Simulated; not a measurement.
Entries from a set of simulations; values are calculated unless marked as measured.

```
! title: Zr15W (W on 6 % of the Zr sites, one arrangement): core-level shifts
! method: DFT, PBEsol, plane-wave PAW, default files, scalar-relativistic
! program: unnamed code
! settings of one run: cutoff 420 eV, 6×6×6 k-mesh, Fermi-Dirac occupations, smearing width 0.08 eV, photon energies (21.2, 150, 1486.7, 5950) eV, gaussian fwhm 0.15 eV, lorentzian fwhm at zero 0.2 eV, sample temperature 77 K, light unpolarised, analyser angle 45 deg from the beam (unpolarised) or the polarisation (linear), emission gaussian fwhm 0.2 eV, DOS method Gaussian, paw, PAW set soft 2
! cost: 3 runs, 37 min in all on 4 threads of Intel Xeon at 2.50GHz (Skylake/Cascade Lake), shared host (the runs of this entry)
! notes: At 1486.7 eV the valence spectrum has its highest listed peaks within 13 eV at 0.8 eV (Zr 4d) and 2.4 eV (Zr 4d), and the deeper Zr 4p line at 26.2 eV is higher still (without the spin–orbit splitting that a measurement shows). Spin–orbit coupling is left out, which matters for the heavy atoms here.
! spread of the Zr level over the listed sites: 0.10 eV
! strongest listed peak within 13 eV of the zero, at 1486.7 eV: 0.8 eV binding, mostly Zr 4d
! strongest listed peak within 13 eV of the zero, at 21.2 eV: 0.8 eV binding, mostly Zr 4d
! Zr 4d centre of the filled part: -1.95 eV (3.2 states an atom)
! W 5d centre of the filled part: -2.09 eV (5.0 states an atom)
CELL_PARAMETERS angstrom
-4.88395 2.81975 5.07690
-4.88395 2.81975 -5.07690
-3.06084 -5.30153 -5.07690
ATOMIC_POSITIONS crystal
Zr 0.61651 0.86651 0.75000
Zr 0.11651 0.36651 0.75000
Zr 0.23884 0.74371 0.49729
Zr 0.74100 0.24155 0.49729
Zr 0.82411 0.62917 0.25000
Zr 0.37917 0.07411 0.25000
Zr 0.49371 0.48884 0.00271
Zr 0.99155 0.99100 0.00271
Zr 0.86172 0.84679 0.51493
Zr 0.33814 0.34911 0.48903
W 0.44029 0.69029 0.25000
Zr 0.97752 0.22752 0.25000
Zr 0.09911 0.58814 0.01097
Zr 0.59679 0.11172 0.98507
Zr 0.70925 0.49243 0.71682
Zr 0.24243 0.95925 0.78318
```

[Logs are printed without paths, hosts, clocks, repeated set-up lines and the standing remarks that a program may print on its own settings, such as how far it seeks lower states.]

[Hosts, paths, dates, database ids (printed as entryN), source tags and the programs' standing remarks are cut or masked in the printed files.]

[Maps of the electrostatic potential energy from the program leave out the sawtooth potential of an applied field or a dipole correction, so their vacuum need not be flat; work functions include it.]
